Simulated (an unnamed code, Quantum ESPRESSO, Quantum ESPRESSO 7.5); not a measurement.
**3 layers of CaO(001) between Mo(100) leads: ballistic transmission**

How well does the junction conduct in the ballistic limit? It is: 3 layers of CaO(001) between Mo(100) leads.

Main program and level: Quantum ESPRESSO 7.5; plane-wave DFT, PBEsol, GBRV ultrasoft pseudopotentials (cross-check by the unnamed code with PAW datasets).

**1. Starting point**

The cell holds 27 atoms: 21 Mo, 3 O and 3 Ca. Cell: a = 3.160 Å, b = 3.160 Å, c = 41.200 Å, α = 90.0°, β = 90.0°, γ = 90.0°. It derives from CaO. Regions: left lead, 10 atoms (10 Mo); channel, 7 atoms (3 O, 3 Ca and 1 Mo); right lead, 10 atoms (10 Mo). The structure is stacked along c, and the current runs across the ab planes.

This run has no spin polarisation, although Mo can carry a moment. A spin-polarised state was not tried and may lie lower.

**2. SCF with pw.x**

One periodic cell holds a stretch of lead, the junction and more lead; the atoms stay as built.

scf.in

```
&control
  prefix = 'scf'
  outdir = './out'
  pseudo_dir = './pseudo'
  calculation = 'scf'
  tprnfor = .true.
/
&system
  ibrav = 0
  nat = 27
  ntyp = 3
  ecutwfc = 40
  ecutrho = 200
  occupations = 'smearing'
  smearing = 'mv'
  degauss = 0.01
/
&electrons
  conv_thr = 1e-07
  mixing_beta = 0.25
  electron_maxstep = 120
  mixing_mode = 'local-TF'
/
ATOMIC_SPECIES
  Mo  95.9500  mo_pbesol_v1.uspp.F.UPF
  O   15.9990  o_pbesol_v1.2.uspp.F.UPF
  Ca  40.0780  ca_pbesol_v1.uspp.F.UPF
CELL_PARAMETERS angstrom
  3.16000000000000 0.00000000000000 0.00000000000000
  0.00000000000000 3.16000000000000 0.00000000000000
  0.00000000000000 0.00000000000000 41.20000000000000
ATOMIC_POSITIONS crystal
  Mo  0.000000000000 0.000000000000 0.000000000000
  Mo  0.500000000000 0.500000000000 0.038349514563
  Mo  0.000000000000 0.000000000000 0.076699029126
  Mo  0.500000000000 0.500000000000 0.115048543689
  Mo  0.000000000000 0.000000000000 0.153398058252
  Mo  0.500000000000 0.500000000000 0.191747572816
  Mo  0.000000000000 0.000000000000 0.230097087379
  Mo  0.500000000000 0.500000000000 0.268446601942
  Mo  0.000000000000 0.000000000000 0.306796116505
  Mo  0.500000000000 0.500000000000 0.345145631068
  O   0.500000000000 0.500000000000 0.400970873786
  Ca  0.000000000000 0.000000000000 0.400970873786
  O   0.000000000000 0.000000000000 0.461650485437
  Ca  0.500000000000 0.500000000000 0.461650485437
  O   0.500000000000 0.500000000000 0.522330097087
  Ca  0.000000000000 0.000000000000 0.522330097087
  Mo  0.500000000000 0.500000000000 0.578155339806
  Mo  0.000000000000 0.000000000000 0.616504854369
  Mo  0.500000000000 0.500000000000 0.654854368932
  Mo  0.000000000000 0.000000000000 0.693203883495
  Mo  0.500000000000 0.500000000000 0.731553398058
  Mo  0.000000000000 0.000000000000 0.769902912621
  Mo  0.500000000000 0.500000000000 0.808252427184
  Mo  0.000000000000 0.000000000000 0.846601941748
  Mo  0.500000000000 0.500000000000 0.884951456311
  Mo  0.000000000000 0.000000000000 0.923300970874
  Mo  0.500000000000 0.500000000000 0.961650485437
K_POINTS automatic
  8 8 1 0 0 0
```

Launch:

```sh
OMP_NUM_THREADS=1 mpirun -n 4 pw.x -nk 4 -in scf.in > scf.out
```

What it wrote:

```text
Program PWSCF v.7.5 starts
[citation notice left out]

     Parallel version (MPI & OpenMP), running on       4 processor cores
     Number of MPI processes:                 4
     Threads/MPI process:                     1

     MPI processes distributed on     1 nodes
[...]
Current dimensions of program PWSCF are:
     Max number of different atomic species (ntypx) = 10
     Max number of k-points (npk) =  40000
     Max angular momentum in pseudopotentials (lmaxx) =  4
     Message from routine setup:
     using ibrav=0 with symmetry is DISCOURAGED, use correct ibrav instead

     K-points division:     npool     =       4
     Subspace diagonalization in iterative solution of the eigenvalue problem:
     a serial algorithm will be used

     G-vector sticks info
     --------------------
     sticks:   dense  smooth     PW     G-vecs:    dense   smooth      PW
     Sum         569     441    145               132639    94361   16607

     Using Slab Decomposition

     bravais-lattice index     =            0
     lattice parameter (alat)  =       5.9715  a.u.
     unit-cell volume          =    2776.3102 (a.u.)^3
     number of atoms/cell      =           27
     number of atomic types    =            3
     number of electrons       =       342.00
     number of Kohn-Sham states=          205
     kinetic-energy cutoff     =      40.0000  Ry
     charge density cutoff     =     200.0000  Ry
     scf convergence threshold =      1.0E-07
     mixing beta               =       0.2500
     number of iterations used =            8  local-TF  mixing
     Exchange-correlation= SLA  PW   PSX  PSC
                           (   1   4  10   8   0   0   0)

     celldm(1)=   5.971535  celldm(2)=   0.000000  celldm(3)=   0.000000
     celldm(4)=   0.000000  celldm(5)=   0.000000  celldm(6)=   0.000000

     crystal axes: (cart. coord. in units of alat)
               a(1) = (   1.000000   0.000000   0.000000 )
               a(2) = (   0.000000   1.000000   0.000000 )
               a(3) = (   0.000000   0.000000  13.037975 )

     reciprocal axes: (cart. coord. in units 2 pi/alat)
               b(1) = (  1.000000  0.000000  0.000000 )
               b(2) = (  0.000000  1.000000  0.000000 )
               b(3) = (  0.000000  0.000000  0.076699 )

     PseudoPot. # 1 for Mo read from file:
     ./pseudo/mo_pbesol_v1.uspp.F.UPF
     Pseudo is Ultrasoft + core correction, Zval = 14.0
     Generated by new atomic code, or converted to UPF format
     Using radial grid of  889 points,  6 beta functions with:
                l(1) =   0
                l(2) =   0
                l(3) =   1
                l(4) =   1
                l(5) =   2
                l(6) =   2
     Q(r) pseudized with  6 coefficients,  rinner =    1.000   1.000   1.000
                                                       1.000   1.000

     PseudoPot. # 2 for O  read from file:
     ./pseudo/o_pbesol_v1.2.uspp.F.UPF
     Pseudo is Ultrasoft + core correction, Zval =  6.0
     Generated by new atomic code, or converted to UPF format
     Using radial grid of  737 points,  5 beta functions with:
                l(1) =   0
                l(2) =   0
                l(3) =   1
                l(4) =   1
                l(5) =   2
     Q(r) pseudized with  8 coefficients,  rinner =    0.900   0.900   0.900
                                                       0.900   0.900

     PseudoPot. # 3 for Ca read from file:
     ./pseudo/ca_pbesol_v1.uspp.F.UPF
     Pseudo is Ultrasoft + core correction, Zval = 10.0
     Generated by new atomic code, or converted to UPF format
     Using radial grid of  845 points,  6 beta functions with:
                l(1) =   0
                l(2) =   0
                l(3) =   1
                l(4) =   1
                l(5) =   2
                l(6) =   2
     Q(r) pseudized with  8 coefficients,  rinner =    1.500   1.500   1.500
                                                       1.500   1.500

     atomic species   valence    mass     pseudopotential
     Mo               14.00    95.95000     Mo( 1.00)
     O                 6.00    15.99900     O ( 1.00)
     Ca               10.00    40.07800     Ca( 1.00)

      8 Sym. Ops. (no inversion) found

   Cartesian axes

     site n.     atom                  positions (alat units)
         1        Mo     tau(   1) = (   0.0000000   0.0000000   0.0000000  )
         2        Mo     tau(   2) = (   0.5000000   0.5000000   0.5000000  )
         3        Mo     tau(   3) = (   0.0000000   0.0000000   1.0000000  )
         4        Mo     tau(   4) = (   0.5000000   0.5000000   1.5000000  )
         5        Mo     tau(   5) = (   0.0000000   0.0000000   2.0000000  )
         6        Mo     tau(   6) = (   0.5000000   0.5000000   2.5000000  )
         7        Mo     tau(   7) = (   0.0000000   0.0000000   3.0000000  )
         8        Mo     tau(   8) = (   0.5000000   0.5000000   3.5000000  )
         9        Mo     tau(   9) = (   0.0000000   0.0000000   4.0000000  )
        10        Mo     tau(  10) = (   0.5000000   0.5000000   4.5000000  )
        11        O      tau(  11) = (   0.5000000   0.5000000   5.2278481  )
        12        Ca     tau(  12) = (   0.0000000   0.0000000   5.2278481  )
        13        O      tau(  13) = (   0.0000000   0.0000000   6.0189873  )
        14        Ca     tau(  14) = (   0.5000000   0.5000000   6.0189873  )
        15        O      tau(  15) = (   0.5000000   0.5000000   6.8101266  )
        16        Ca     tau(  16) = (   0.0000000   0.0000000   6.8101266  )
        17        Mo     tau(  17) = (   0.5000000   0.5000000   7.5379747  )
        18        Mo     tau(  18) = (   0.0000000   0.0000000   8.0379747  )
        19        Mo     tau(  19) = (   0.5000000   0.5000000   8.5379747  )
        20        Mo     tau(  20) = (   0.0000000   0.0000000   9.0379747  )
        21        Mo     tau(  21) = (   0.5000000   0.5000000   9.5379747  )
        22        Mo     tau(  22) = (   0.0000000   0.0000000  10.0379747  )
        23        Mo     tau(  23) = (   0.5000000   0.5000000  10.5379747  )
        24        Mo     tau(  24) = (   0.0000000   0.0000000  11.0379747  )
        25        Mo     tau(  25) = (   0.5000000   0.5000000  11.5379747  )
        26        Mo     tau(  26) = (   0.0000000   0.0000000  12.0379747  )
        27        Mo     tau(  27) = (   0.5000000   0.5000000  12.5379747  )

     number of k points=    15  Marzari-Vanderbilt smearing, width (Ry)=  0.0100
                       cart. coord. in units 2pi/alat
[...]
14.2192  14.2358  14.2503  14.3096  14.4436  14.5471  14.5740  14.5964
    14.7283  14.7335  14.8240  14.9081  15.0163  15.1244  15.1567  15.2987
    15.4538  15.6481  15.6956  15.7580  15.8074  15.8081  15.9220  15.9244
    16.0948  16.0969  16.0987  16.3220  16.3258  16.5086  16.5979  16.5985
    16.9143  16.9210  16.9767  17.2371  17.2471  17.2719  17.2815  17.4577
    17.4587  17.4976  17.6382  17.6477  17.7070  17.9062  17.9328  17.9656
    18.0818  18.2437  18.2608  18.3578  18.4725  18.5544  18.5944  18.8114
    18.8510  18.8556  18.8893  19.1054  19.1213  19.1491  19.1553  19.1593
    19.1661  19.1928  19.2294  19.2380  19.3179  19.4514  19.4558  19.5343
    19.6515  19.7273  19.9092  19.9197  19.9969  20.1917  20.2462  20.3192
    20.4255  20.4418  20.5513  20.5576  20.6718  21.0465  21.0608  21.0920
    21.1102  21.2415  21.2809  21.4223  21.4883

          k = 0.0000-0.5000 0.0000 ( 11752 PWs)   bands (ev):

   -42.0519 -42.0483 -42.0436 -42.0413 -42.0365 -42.0323 -42.0313 -42.0297
   -42.0222 -42.0159 -42.0131 -42.0046 -42.0043 -41.9873 -41.9873 -41.9351
   -41.9351 -41.8065 -41.8065 -41.6120 -41.6120 -20.6838 -20.3574 -20.3570
   -16.9268 -16.9250 -16.8846 -16.8821 -16.8280 -16.8225 -16.7578 -16.7504
   -16.6792 -16.6713 -16.5962 -16.5898 -16.5077 -16.5002 -16.4198 -16.4063
   -16.3468 -16.3112 -16.2771 -16.0871 -16.0810 -16.0451 -16.0404 -16.0353
   -16.0315 -16.0258 -16.0229 -16.0204 -16.0190 -16.0147 -16.0112 -16.0079
   -16.0033 -15.9949 -15.9941 -15.9822 -15.9822 -15.9779 -15.9446 -15.9258
   -15.9258 -15.8942 -15.8759 -15.8148 -15.8089 -15.7952 -15.7952 -15.7441
   -15.7422 -15.6895 -15.6829 -15.6445 -15.6374 -15.6102 -15.6037 -15.5908
   -15.5891 -15.5446 -15.5446 -15.4939 -15.4939 -15.4351 -15.4351  -3.3052
    -3.2101  -3.0786  -1.8784  -1.6331  -1.5637  -1.5523  -1.2705  -1.2700
     2.1039   2.1680   2.3295  13.1364  13.1380  13.3363  13.6974  13.6991
    13.7817  13.8059  13.8152  13.9508  13.9598  14.0231  14.1536  14.1613
    14.3780  14.3833  14.3963  14.4195  14.6328  14.6378  14.6401  14.6432
    14.8869  14.8884  15.0837  15.0850  15.1707  15.2109  15.2164  15.6254
    15.6280  15.7429  15.7464  15.9189  15.9254  15.9299  15.9404  16.1522
    16.1581  16.2995  16.3135  16.3389  16.3981  16.4366  16.4372  16.4943
    16.5617  16.7615  16.7723  16.7929  16.8547  17.1297  17.1530  17.2074
    17.2748  17.5216  17.5657  17.7040  17.8017  17.9050  17.9888  18.1718
    18.2143  18.3055  18.3828  18.4426  18.4856  18.4912  18.5391  18.5580
    18.7026  18.8730  18.9616  19.0139  19.0300  19.2481  19.3604  19.4408
    19.6325  19.6815  19.6929  19.8213  19.8863  19.9749  20.0462  20.1299
    20.1414  20.1781  20.2071  20.2283  20.3972  20.4231  20.4625  20.5076
    20.5409  20.5547  20.5674  20.5961  20.5974  21.0192  21.0219  21.2838
    21.4722  21.5177  21.5395  21.6153  21.8145

          k = 0.1250 0.1250 0.0000 ( 11831 PWs)   bands (ev):

   -42.2345 -42.2183 -42.1980 -42.1735 -42.1442 -42.1159 -42.0887 -42.0632
   -42.0440 -41.9974 -41.9628 -41.9338 -41.9076 -41.8877 -41.8749 -41.8607
   -41.8599 -41.8003 -41.8003 -41.5863 -41.5863 -20.7575 -20.4251 -20.4166
   -16.6260 -16.6249 -16.5930 -16.5927 -16.5688 -16.5507 -16.5487 -16.5392
   -16.4992 -16.4988 -16.4967 -16.4495 -16.4495 -16.4333 -16.3938 -16.3828
   -16.3647 -16.3360 -16.3163 -16.3085 -16.2718 -16.2493 -16.2417 -16.2001
   -16.1793 -16.1679 -16.1231 -16.0971 -16.0773 -16.0411 -16.0270 -16.0178
   -15.9745 -15.9631 -15.9604 -15.9052 -15.9030 -15.8996 -15.8458 -15.8378
   -15.8377 -15.7939 -15.7789 -15.7739 -15.7322 -15.7109 -15.6930 -15.6597
   -15.6568 -15.6355 -15.6263 -15.6153 -15.6149 -15.6122 -15.6083 -15.5848
   -15.5739 -15.5324 -15.5324 -15.4252 -15.4252 -15.4023 -15.4023  -2.4144
    -2.2869  -1.9396  -1.8257  -1.8225  -1.6113  -1.5173  -1.5110  -1.4826
     0.9678   1.0829   1.2946  12.4110  12.5542  12.7577  13.0204  13.2566
    13.5727  13.6557  13.9421  14.0036  14.1268  14.1614  14.1708  14.2104
    14.3258  14.3316  14.3785  14.4894  14.6047  14.6602  14.6778  14.7353
    14.8466  14.8981  14.9509  15.0200  15.1305  15.1491  15.1899  15.2583
    15.2713  15.4008  15.4199  15.4342  15.5012  15.5210  15.6766  15.6973
    15.6999  15.8719  15.9763  16.2299  16.4619  16.6532  16.8041  16.9203
    16.9207  16.9225  17.0231  17.0363  17.0389  17.1111  17.1831  17.1948
    17.1962  17.2393  17.2511  17.3650  17.3652  17.4863  17.5187  17.5829
    17.6495  17.7706  17.9675  18.2086  18.3098  18.4181  18.4313  18.5165
    18.5418  18.8391  18.8592  19.0308  19.0315  19.1736  19.2038  19.2186
    19.2194  19.4419  19.4819  19.5398  19.6286  19.7146  19.7998  19.9486
    19.9988  20.0458  20.1177  20.1860  20.2917  20.3029  20.3278  20.3605
    20.4476  20.4481  20.5214  20.5713  20.6341  20.7165  20.7410  20.7824
    20.8361  21.0530  21.0710  21.1288  21.2175

[...]
the Fermi energy is    18.9493 ev

!    total energy              =   -3247.96832655 Ry
     estimated scf accuracy    <       0.00000008 Ry
     smearing contrib. (-TS)   =      -0.00149576 Ry
     internal energy E=F+TS    =   -3247.96683080 Ry

     The total energy is F=E-TS. E is the sum of the following terms:
     one-electron contribution =   -1920.39471734 Ry
     hartree contribution      =    1157.10433386 Ry
     xc contribution           =    -460.89778207 Ry
     ewald contribution        =   -2023.77866524 Ry

     convergence has been achieved in  20 iterations

     negative rho (up, down):  1.016E-03 0.000E+00

     Forces acting on atoms (cartesian axes, Ry/au):

     atom    1 type  1   force =     0.00000000    0.00000000    0.00039217
     atom    2 type  1   force =     0.00000000    0.00000000   -0.00085093
     atom    3 type  1   force =     0.00000000    0.00000000   -0.00032354
     atom    4 type  1   force =     0.00000000    0.00000000   -0.00069862
     atom    5 type  1   force =     0.00000000    0.00000000    0.00095862
     atom    6 type  1   force =     0.00000000    0.00000000   -0.00231166
     atom    7 type  1   force =     0.00000000    0.00000000    0.00017803
     atom    8 type  1   force =     0.00000000    0.00000000    0.00192214
     atom    9 type  1   force =     0.00000000    0.00000000    0.04423394
     atom   10 type  1   force =     0.00000000    0.00000000   -0.03766098
     atom   11 type  2   force =     0.00000000    0.00000000   -0.00795520
     atom   12 type  3   force =     0.00000000    0.00000000   -0.01374634
     atom   13 type  2   force =     0.00000000    0.00000000   -0.00001329
     atom   14 type  3   force =     0.00000000    0.00000000    0.00000620
     atom   15 type  2   force =     0.00000000    0.00000000    0.00794797
     atom   16 type  3   force =     0.00000000    0.00000000    0.01374506
     atom   17 type  1   force =     0.00000000    0.00000000    0.03760311
     atom   18 type  1   force =     0.00000000    0.00000000   -0.04421921
     atom   19 type  1   force =     0.00000000    0.00000000   -0.00190100
     atom   20 type  1   force =     0.00000000    0.00000000   -0.00016399
     atom   21 type  1   force =     0.00000000    0.00000000    0.00230960
     atom   22 type  1   force =     0.00000000    0.00000000   -0.00096360
     atom   23 type  1   force =     0.00000000    0.00000000    0.00069973
     atom   24 type  1   force =     0.00000000    0.00000000    0.00034127
     atom   25 type  1   force =     0.00000000    0.00000000    0.00087024
     atom   26 type  1   force =     0.00000000    0.00000000   -0.00039293
     atom   27 type  1   force =     0.00000000    0.00000000   -0.00000679

     Total force =     0.085273     Total SCF correction =     0.000871

[...]
=------------------------------------------------------------------------------=
   JOB DONE.
=------------------------------------------------------------------------------=
```

It took 10 min on 4 MPI ranks of Arm Neoverse V2, shared host; peak memory 2.4 GiB; 41 min of CPU time.

Numbers from this step:

```
free energy  : -44190.8603 eV
Fermi energy : 18.95 eV
```

The program's own clock; routines nest. Time by routine:

```csv
routine,wall time (s),calls
PWSCF,608.6,1
electrons,586.1,1
c_bands,522.3,20
cegterg,485.2,80
h_psi,214.5,357
calbec,98.37,453
fftw,90.73,89334
vloc_psi,83.71,357
add_vuspsi,64.27,357
h_psi:calbec,64.16,357
s_psi,64.14,357
sum_band,54.77,20
cdiaghg,18.33,353
init_run,15.21,1
```

The run needed 20 iterations to bring the estimated error under 1e-07 Ry; the largest force on any atom, held or free, is 1.14 eV/Å.

(Continued in part 2 of 4.)

[Logs are printed without paths, hosts, clocks, repeated set-up lines and the standing remarks that a program may print on its own settings, such as how far it seeks lower states.]

[Hosts, paths, dates, database ids (printed as entryN), source tags and the programs' standing remarks are cut or masked in the printed files.]

[Maps of the electrostatic potential energy from the unnamed code leave out the sawtooth potential of an applied field or a dipole correction, so their vacuum need not be flat; planar profiles and work functions include it.]
